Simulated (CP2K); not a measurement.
**NEXAFS of dimethyl sulfide from linear-response TDDFT**

Wanted: line positions and strengths at the S L₂,₃ and C K edges of dimethyl sulfide.

Method: linear-response TDDFT with core-valence separation, all-electron GAPW, in CP2K 2026.2.

### Step 1. Set-up

Bond lengths: C1–S2 1.808 Å, S2–C3 1.808 Å, C1–H4 1.093 Å, C1–H5 1.093 Å, C1–H6 1.093 Å, C3–H7 1.093 Å, C3–H8 1.093 Å, C3–H9 1.093 Å. Angles: C1–S2–C3 98.6°, S2–C1–H4 110.4°, S2–C1–H5 109.2°, S2–C1–H6 110.4°, H4–C1–H5 108.5°, H4–C1–H6 109.7°, H5–C1–H6 108.5°, S2–C3–H7 110.4°, S2–C3–H8 109.2°, S2–C3–H9 110.4°, H7–C3–H8 108.5°, H7–C3–H9 109.7°, H8–C3–H9 108.5°.

### Step 2. Geometry

The start structure is a rough guess, built from the bonding pattern.

run.inp

```
&GLOBAL
  PROJECT mol
  RUN_TYPE GEO_OPT
  PRINT_LEVEL LOW
  PREFERRED_DIAG_LIBRARY SCALAPACK
&END GLOBAL
&MOTION
  &GEO_OPT
    OPTIMIZER BFGS
    MAX_ITER 60
    MAX_FORCE 6.0E-4
    MAX_DR 6.0E-3
    RMS_DR 3.0E-3
  &END GEO_OPT
&END MOTION
&FORCE_EVAL
  &DFT
    BASIS_SET_FILE_NAME BASIS_MOLOPT_UZH
    POTENTIAL_FILE_NAME POTENTIAL_UZH
    CHARGE 0
    &MGRID
      CUTOFF 320
      REL_CUTOFF 40
    &END MGRID
    &SCF
      EPS_SCF 1.0E-6
      MAX_SCF 60
    &END SCF
    &XC
      &XC_FUNCTIONAL PBE
      &END XC_FUNCTIONAL
    &END XC
  &END DFT
  &SUBSYS
    &CELL
      ABC 12 12 12
      PERIODIC XYZ
    &END CELL
    &TOPOLOGY
      &CENTER_COORDINATES
      &END CENTER_COORDINATES
    &END TOPOLOGY
    &COORD
      C     1.285900    0.424100    0.214300
      S     0.029000    0.533700   -1.081300
      C    -1.284700   -0.400700   -0.261800
      H     1.544800   -0.620400    0.406400
      H     2.186600    0.951000   -0.111900
      H     0.925300    0.889800    1.135100
      H    -0.954300   -1.422200   -0.056500
      H    -2.158900   -0.443300   -0.916800
      H    -1.573800    0.088000    0.672300
    &END COORD
    &KIND C
      BASIS_SET TZV2P-MOLOPT-PBE-GTH-q4
      POTENTIAL GTH-PBE-q4
    &END KIND
    &KIND S
      BASIS_SET TZV2P-MOLOPT-PBE-GTH-q6
      POTENTIAL GTH-PBE-q6
    &END KIND
    &KIND H
      BASIS_SET TZV2P-MOLOPT-PBE-GTH-q1
      POTENTIAL GTH-PBE-q1
    &END KIND
  &END SUBSYS
&END FORCE_EVAL
```

Run with:

```sh
OMP_NUM_THREADS=2 cp2k.psmp -i run.inp -o run.out
```

Numbers of over 12 decimals in the logs are rounded to 6 here.

Log:

```text
 [... set-up and first SCF ...]
    13 DIIS/Diag.  0.52E-06    0.9     0.00000059       -25.1518399545 -6.68E-13
  *** SCF run converged in    13 steps ***
  Electronic density on regular grids:        -20.0000000001       -0.0000000001
  Core density on regular grids:               19.9999999983       -0.0000000017
  Total charge density on r-space grids:       -0.0000000018
  Total charge density g-space grids:          -0.0000000018
  Overlap energy of the core charge distribution:               1.77613e-06
[...]
Total charge density on r-space grids:       -0.0000000018
  Total charge density g-space grids:          -0.0000000018
  Overlap energy of the core charge distribution:               1.53938e-06
  Self energy of the core charge distribution:                -59.274187
  Core Hamiltonian energy:                                     16.710610
  Hartree energy:                                              25.288756
  Exchange-correlation energy:                                 -7.877307
  Total energy:                                               -25.152127
 ENERGY| Total FORCE_EVAL ( QS ) energy [hartree]            -25.152127
```

Elapsed: 49 s, on 2 threads of Arm Neoverse V2, shared host; peak memory 0.97 GiB.

The optimisation converged. Bond lengths (Å): C1–S2 1.812, S2–C3 1.811, C–H 1.097 to 1.099.

### Step 3. S L₂,₃ edge, PBEh(45%), aug-cc-pVDZ

One atom of each bonding pattern is excited: S2 (bonded to 2 C).

run.inp

```
&GLOBAL
  PROJECT mol
  RUN_TYPE ENERGY
  PRINT_LEVEL LOW
  PREFERRED_DIAG_LIBRARY SCALAPACK
&END GLOBAL
&FORCE_EVAL
  &DFT
    BASIS_SET_FILE_NAME EMSL_BASIS_SETS
    POTENTIAL_FILE_NAME POTENTIAL
    AUTO_BASIS RI_XAS MEDIUM
    CHARGE 0
    &MGRID
      CUTOFF 300
      REL_CUTOFF 50
      NGRIDS 5
    &END MGRID
    &QS
      METHOD GAPW
    &END QS
    &POISSON
      PERIODIC NONE
      PSOLVER WAVELET
    &END POISSON
    &SCF
      SCF_GUESS ATOMIC
      EPS_SCF 1.0E-07
      MAX_SCF 60
    &END SCF
    &RELATIVISTIC
      METHOD ZORA
      ZORA_TYPE MP
      TRANSFORMATION ATOM
    &END RELATIVISTIC
    &XC
      &XC_FUNCTIONAL
        &HYB_GGA_XC_PBEH
          _BETA 0.45
        &END HYB_GGA_XC_PBEH
      &END XC_FUNCTIONAL
      &HF
        FRACTION 0.45
        &MEMORY
          MAX_MEMORY 3000
        &END MEMORY
      &END HF
    &END XC
    &XAS_TDP
      &DONOR_STATES
        DEFINE_EXCITED BY_INDEX
        ATOM_LIST 2
        STATE_TYPES 2p
        N_SEARCH 7
        LOCALIZE
      &END DONOR_STATES
      TAMM_DANCOFF T
      N_EXCITED 16
      EXCITATIONS RCS_SINGLET
      EXCITATIONS RCS_TRIPLET
      SOC
      GRID S 150 200
      &KERNEL
        RI_REGION 3
        &XC_FUNCTIONAL
          &HYB_GGA_XC_PBEH
            _BETA 0.45
          &END HYB_GGA_XC_PBEH
        &END XC_FUNCTIONAL
        &EXACT_EXCHANGE
          FRACTION 0.45
        &END EXACT_EXCHANGE
      &END KERNEL
    &END XAS_TDP
    &LOCALIZE
    &END LOCALIZE
  &END DFT
  &SUBSYS
    &CELL
      ABC 13 13 13
      PERIODIC NONE
    &END CELL
    &TOPOLOGY
      &CENTER_COORDINATES
      &END CENTER_COORDINATES
    &END TOPOLOGY
    &COORD
      C     1.283982    0.421747    0.218293
      S     0.029577    0.535183   -1.083746
      C    -1.282612   -0.401516   -0.258561
      H     1.550273   -0.626507    0.414095
      H     2.175593    0.956282   -0.132145
      H     0.928106    0.890510    1.146472
      H    -0.957939   -1.431027   -0.051343
      H    -2.146850   -0.430448   -0.933773
      H    -1.580129    0.085776    0.680708
    &END COORD
    &KIND C
      BASIS_SET aug-cc-pVDZ
      POTENTIAL ALL
    &END KIND
    &KIND S
      BASIS_SET aug-cc-pVDZ
      POTENTIAL ALL
    &END KIND
    &KIND H
      BASIS_SET aug-cc-pVDZ
      POTENTIAL ALL
    &END KIND
  &END SUBSYS
&END FORCE_EVAL
```

Log:

```text
[banner, memory and clock lines left out]
 [... set-up lines ...]
 [... banner ...]
 TOTAL NUMBERS AND MAXIMUM NUMBERS
  Total number of            - Atomic kinds:                                   3
                             - Atoms:                                          9
                             - Shell sets:                                    54
                             - Shells:                                        59
                             - Primitive Cartesian functions:                100
                             - Cartesian basis functions:                    133
                             - Spherical basis functions:                    127
  Maximum angular momentum of the orbital basis functions:                     2
 SCF PARAMETERS         Density guess:                                    ATOMIC
                        max_scf:                                              60
                        max_scf_history:                                       0
                        max_diis:                                              4
                        eps_scf:                                        1.00E-07
                        eps_scf_history:                                0.00E+00
                        eps_diis:                                       1.00E-01
                        eps_eigval:                                     1.00E-05
                        level_shift [a.u.]:                             0.000000
                        Mixing method:                           DIRECT_P_MIXING
                        No outer SCF
 Extrapolation method: initial_guess
 Number of electrons:                                                         34
 Number of occupied orbitals:                                                 17
 Number of molecular orbitals:                                                17
 Number of orbital functions:                                                127
 Number of independent orbital functions:                                    127
 SCF WAVEFUNCTION OPTIMIZATION
  Step     Update method      Time    Convergence         Total energy    Change
     1 P_Mix/Diag. 0.40E+00    6.3     0.60524312      -479.8922882896 -4.80E+02
     2 P_Mix/Diag. 0.40E+00    2.0     0.36486977      -479.5880113647  3.04E-01
     3 P_Mix/Diag. 0.40E+00    2.0     0.23497887      -479.4717643210  1.16E-01
     4 P_Mix/Diag. 0.40E+00    2.0     0.14957828      -479.4274977642  4.43E-02
     5 P_Mix/Diag. 0.40E+00    2.0     0.09351512      -479.4104047071  1.71E-02
     6 DIIS/Diag.  0.39E-02    2.0     0.05779788      -479.4036585498  6.75E-03
     7 DIIS/Diag.  0.36E-03    2.0     0.00159991      -479.3987562968  4.90E-03
     8 DIIS/Diag.  0.89E-04    2.0     0.00049105      -479.3987569055 -6.09E-07
     9 DIIS/Diag.  0.85E-04    2.0     0.00010874      -479.3987569316 -2.61E-08
    10 DIIS/Diag.  0.19E-04    2.0     0.00002554      -479.3987569414 -9.87E-09
    11 DIIS/Diag.  0.36E-05    1.9     0.00000722      -479.3987569422 -7.85E-10
    12 DIIS/Diag.  0.21E-05    2.0     0.00000110      -479.3987569422 -1.18E-11
    13 DIIS/Diag.  0.19E-06    2.0     0.00000017      -479.3987569423 -8.70E-12
    14 DIIS/Diag.  0.79E-07    2.0     0.00000006      -479.3987569423 -8.53E-13
  *** SCF run converged in    14 steps ***
  Electronic density on regular grids:        -23.2992811162       10.7007188838
  Core density on regular grids:               34.0000000000       -0.0000000000
  Hard and soft densities (Lebedev):         -115.6167875757     -104.9160687503
  Total Rho_soft + Rho1_hard - Rho1_soft      -33.9999999417
  Total charge density (r-space):               0.0000000583
  Total Rho_soft + Rho0_soft (g-space):         0.0000001904
  Overlap energy of the core charge distribution:               4.25082e-06
  Self energy of the core charge distribution:               -238.631829
  Core Hamiltonian energy:                                   -241.642865
  Hartree energy:                                              72.720253
  Exchange-correlation energy:                                 -6.391973
  Hartree-Fock Exchange energy:                               -16.876262
  GAPW| Exc from hard and soft atomic rho1:                   -15.303130
  GAPW| local Eh = 1 center integrals:                        -33.272956
  Total energy:                                              -479.398757
  !===========================================================================!
  !                              XAS TDP                                      !
  !    Starting TDDFPT driven X-rays absorption spectroscopy calculations     !
  !===========================================================================!
  # Create and initialize the XAS_TDP environment
 LOCALIZE| The spread relative to a set of orbitals is computed
 LOCALIZE| Orbitals to be localized: Those with index between          1 and        7
 LOCALIZE| Spread defined by the Berry phase operator
 LOCALIZE| Optimal unitary transformation generated by Jacobi algorithm
  XAS_TDP| Reference calculation: Restricted Closed-Shell Kohn-Sham
  XAS_TDP| Tamm-Dancoff Approximation (TDA): On
  XAS_TDP| Transition Dipole Representation: VELOCITY
  XAS_TDP| EPS_PGF_XAS: 1.0E-05 (= EPS_PGF_ORB)
  XAS_TDP| EPS_FILTER: 1.0E-10
  XAS_TDP| Radial Grid(s) Info: Kind,  na,  nr
                                   S, 150, 200
  XAS_TDP| RI Region's Radius:  3.00 Ang
  XAS_TDP| XC Kernel Functional(s) used for the kernel:
 [... set-up lines ...]
  XAS_TDP| Exact Exchange Kernel: Yes
  EXACT_EXCHANGE| Scale: 0.450
  EXACT_EXCHANGE| Potential : Coulomb
  EXACT_EXCHANGE| EPS_SCREENING: 1.0E-08
  XAS_TDP| Overlap matrix occupation:  1.00
  # Localizing core orbitals for better identification
    Spread Functional     sum_in -w_i ln(|z_in|^2)    sum_in w_i(1-|z_in|^2)
                          sum_in w_i(1-|z_in|^2)/n
    Initial Spread (Berry) :                 6.1514830858        5.8438993574
                                             0.8348427653
    Localization by iterative Jacobi rotation
    Localization  for spin   1 converged in   1907 iterations
    Spread Functional     sum_in -w_i ln(|z_in|^2)    sum_in w_i(1-|z_in|^2)
                          sum_in w_i(1-|z_in|^2)/n
    Total Spread (Berry) :                   1.0038516677        1.0019094781
                                             0.1431299254
  # Diagonalize localized MOs wrt the KS matrix in the subspace of each excited
    atom for better donor state identification.
  # Assign the relevant subset of the    7  lowest energy MOs to excited atoms
                    Associated    Associated        Distance to   MO spread (Ang^2)
  Spin  MO index    atom index     atom kind    MO center (Ang)   -w_i ln(|z_ij|^2)
     1         1             2             S          2.910E-06           3.553E-03
     1         4             2             S          2.465E-03           7.628E-02
     1         5             2             S          8.105E-05           6.825E-02
     1         6             2             S          2.249E-03           6.817E-02
     1         7             2             S          5.004E-05           6.803E-02
  # Integrating the xc kernel on the atomic grids ...
      Excited atom, natoms in RI_REGION:
                 2                    9
  # Computing the RI 3-center Coulomb integrals ...
  # Computing the RI 3-center Exchange integrals for batch    1(/   1) of 1 atoms of kind: S
  # Start of calculations for donor state of type 2p for atom   2 of kind S
    The following localized MO(s) have been associated with the donor state(s)
    based on the overlap with the components of a minimal STO basis:
                                             Spin   MO index     overlap(sum)
                                                1          5          1.59521
                                                1          6          1.40615
                                                1          7          1.35564
    The next best overlap for spin 1 is 0.00298 for MO with index    4
    Mulliken population analysis retricted to the associated MO(s) yields:
                                                  Spin  MO index     charge
                                                     1         5      1.000
                                                     1         6      1.000
                                                     1         7      1.000
    Calculations done:
    First singlet XAS excitation energy (eV):                163.974527
    First triplet XAS excitation energy (eV):                163.820314
    First SOC XAS excitation energy (eV):                    163.448040
  !===========================================================================!
  !     End of TDDFPT driven X-rays absorption spectroscopy calculations      !
  !===========================================================================!
 ENERGY| Total FORCE_EVAL ( QS ) energy [hartree]           -479.398757
```

It took 39 s on 2 threads; peak memory 1.4 GiB.

127 basis functions. The leading line of an atom is its first one with 35 % of the strongest within 2.5 eV of its lowest line over the strength cut. The first lines with a strength over 0.0003, states within 0.01 eV together:

| atom | energy (eV) | states | strength, one atom |
| --- | --- | --- | --- |
| S2 (bonded to 2 C) | 163.62 | 1 | 0.0015 |
|  | 163.88 | 1 | 0.0016 |
|  | 164.62 | 1 | 0.0004 |
|  | 164.70 | 2 | 0.0034 |
|  | 164.82 | 1 | 0.0052 |
|  | 164.85 | 1 | 0.0014 |
|  | 164.88 | 1 | 0.0032 |

Broadened with Gaussians of full width 0.5 eV, alike atoms added (oscillator strength per eV; rows of zeros left out):

| E (eV) | sum |
| --- | --- |
| 163.25 | 0.001 |
| 163.50 | 0.003 |
| 163.75 | 0.005 |
| 164.00 | 0.003 |
| 164.25 | 0.002 |
| 164.50 | 0.010 |
| 164.75 | 0.024 |
| 165.00 | 0.018 |
| 165.25 | 0.007 |
| 165.50 | 0.006 |
| 165.75 | 0.010 |
| 166.00 | 0.013 |
| 166.25 | 0.008 |
| 166.50 | 0.006 |
| 166.75 | 0.003 |
| 167.00 | 0.003 |
| 167.25 | 0.003 |
| 167.50 | 0.002 |
| 167.75 | 0.003 |
| 168.00 | 0.006 |
| 168.25 | 0.005 |
| 168.50 | 0.002 |
| 168.75 | 0.003 |
| 169.00 | 0.005 |
| 169.25 | 0.005 |
| 169.50 | 0.004 |
| 169.75 | 0.002 |
| 170.00 | 0.002 |

### Step 4. GW2X correction, S L₂,₃ edge

Changed: GW2X switched on. The orbitals of the earlier run with this functional and basis are copied in, so most of the SCF is skipped.

run.inp, as its differences from that of step 3:

```diff
@@ -25,3 +25,3 @@
     &SCF
-      SCF_GUESS ATOMIC
+      SCF_GUESS RESTART
       EPS_SCF 1.0E-07
@@ -72,2 +72,4 @@
       &END KERNEL
+      &GW2X
+      &END GW2X
     &END XAS_TDP
```

Log:

```text
 [... SCF ...]
 Total energy:                                              -479.398757
 [...]
  # Start of calculations for donor state of type 2p for atom   2 of kind S
    The following localized MO(s) have been associated with the donor state(s)
    based on the overlap with the components of a minimal STO basis:
                                             Spin   MO index     overlap(sum)
                                                1          5          1.59521
                                                1          6          1.40615
                                                1          7          1.35564
    The next best overlap for spin 1 is 0.00298 for MO with index    4
    Mulliken population analysis retricted to the associated MO(s) yields:
                                                  Spin  MO index     charge
                                                     1         5      1.000
                                                     1         6      1.000
                                                     1         7      1.000
    - GW2X correction for donor MO with spin  1 and MO index    5:
                             iteration                convergence (eV)
                                     1                        8.964612
                                     2                        0.844276
                                     3                        0.003707
      Final GW2X shift for this donor MO (eV):   3.392052
    - GW2X correction for donor MO with spin  1 and MO index    6:
                             iteration                convergence (eV)
                                     1                        8.983570
[...]
Final GW2X shift for this donor MO (eV):   3.425765
    - GW2X correction for donor MO with spin  1 and MO index    7:
                             iteration                convergence (eV)
[...]
2                        0.865084
                                     3                        0.003906
      Final GW2X shift for this donor MO (eV):   3.471734
    Calculations done:
    First singlet XAS excitation energy (eV):                167.446258
    First triplet XAS excitation energy (eV):                167.212550
    First SOC XAS excitation energy (eV):                    166.869176
    Ionization potentials for XPS (GW2X + SOC):              171.548013
                                                             170.490094
                                                             170.390776
  !===========================================================================!
  !     End of TDDFPT driven X-rays absorption spectroscopy calculations      !
  !===========================================================================!
 ENERGY| Total FORCE_EVAL ( QS ) energy [hartree]           -478.330197
```

Elapsed: 14 s, on 2 threads; peak memory 1.4 GiB; 23 s of CPU time.

The closing ENERGY line (-478.330 Ha) differs from the SCF total energy (-479.399 Ha); it is printed after the GW2X step and isn't used here.

The lowest line over the strength cut lies at 167.06 eV, against 163.62 eV (PBEh(45%), aug-cc-pVDZ).

Core ionisation energies at this level: S2 170.39/170.49/171.55 eV; the 2p½ level lies 1.11 eV above the 2p3/2 pair.

(Continued in part 2 of 2.)

[Banner, clock and machine lines of the logs are left out without a mark of their own.]

[Logs are printed without paths, hosts, clocks, repeated set-up lines and the standing remarks that a program may print on its own settings, such as how far it seeks lower states.]

[Hosts, paths, dates, database ids (printed as entryN), source tags and the programs' standing remarks are cut or masked in the printed files.]
